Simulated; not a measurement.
Entries from a set of simulations; values are calculated unless marked as measured.

```cif
data_wso
_symmetry_space_group_name_H-M 'P 1'
_symmetry_Int_Tables_number 1
_cell_length_a 2.9860
_cell_length_b 2.9860
_cell_length_c 25.9013
_cell_angle_alpha 90.000
_cell_angle_beta 90.000
_cell_angle_gamma 120.000
_cell_volume 200.01
loop_
_atom_site_label
_atom_site_type_symbol
_atom_site_fract_x
_atom_site_fract_y
_atom_site_fract_z
_atom_site_occupancy
S1 S 0.33333 0.66667 0.32817 1
W2 W 0.00000 0.00000 0.39087 1
O3 O 0.33333 0.66667 0.43546 1
S4 S 0.33333 0.66667 0.56454 1
W5 W 0.00000 0.00000 0.62725 1
O6 O 0.33333 0.66667 0.67183 1
_calc_subject 'Simulated STM of 2H-WOS, 2 layers, AA'
_calc_method 'plane-wave DFT, r2SCAN-D4, built-in PAW; Tersoff-Hamann images (and 1 further level or step)'
_calc_program 'unnamed code'
_calc_settings_of_one_run 'cutoff 500 eV, 24×24×1 k-mesh, smearing width 0.05 eV, surface 2H-WOS, 2 layers, AA, biases (-0.8, -2, -3, 0.8, 2, 3) V, heights (3, 4.5) Å'
_calc_cost '4 runs, 12 min in all on 2 threads of Arm Neoverse N1, shared host (the runs of this entry)'
_calc_notes 'The program’s warnings: xc potential rough in thin density. Spin-orbit coupling is left out, which matters for the bands of elements this heavy.'
_calc_filled_states_sample_bias_minus_0p8_v_setpoint_the_mean_density_at_3_a 'corrugation 0.14 Å, highest over O'
_calc_filled_states_sample_bias_minus_0p8_v_setpoint_the_mean_density_at_4p5_a 'corrugation 0.019 Å, highest over O'
_calc_filled_states_sample_bias_minus_2_v_setpoint_the_mean_density_at_3_a 'corrugation 0.24 Å, highest over O'
_calc_filled_states_sample_bias_minus_2_v_setpoint_the_mean_density_at_4p5_a 'corrugation 0.049 Å, highest over O'
_calc_filled_states_sample_bias_minus_3_v_setpoint_the_mean_density_at_3_a 'corrugation 0.24 Å, highest over O'
_calc_filled_states_sample_bias_minus_3_v_setpoint_the_mean_density_at_4p5_a 'corrugation 0.050 Å, highest over O'
_calc_empty_states_sample_bias_plus_0p8_v_setpoint_the_mean_density_at_3_a 'corrugation 0.15 Å, highest over O'
_calc_empty_states_sample_bias_plus_0p8_v_setpoint_the_mean_density_at_4p5_a 'corrugation 0.033 Å, highest over O'
_calc_empty_states_sample_bias_plus_2_v_setpoint_the_mean_density_at_3_a 'corrugation 0.18 Å, highest over O'
_calc_empty_states_sample_bias_plus_2_v_setpoint_the_mean_density_at_4p5_a 'corrugation 0.044 Å, highest over O'
```

[Logs are printed without paths, hosts, clocks, repeated set-up lines and the standing remarks that a program may print on its own settings, such as how far it seeks lower states.]

[Hosts, paths, dates, database ids (printed as entryN), source tags and the programs' standing remarks are cut or masked in the printed files.]
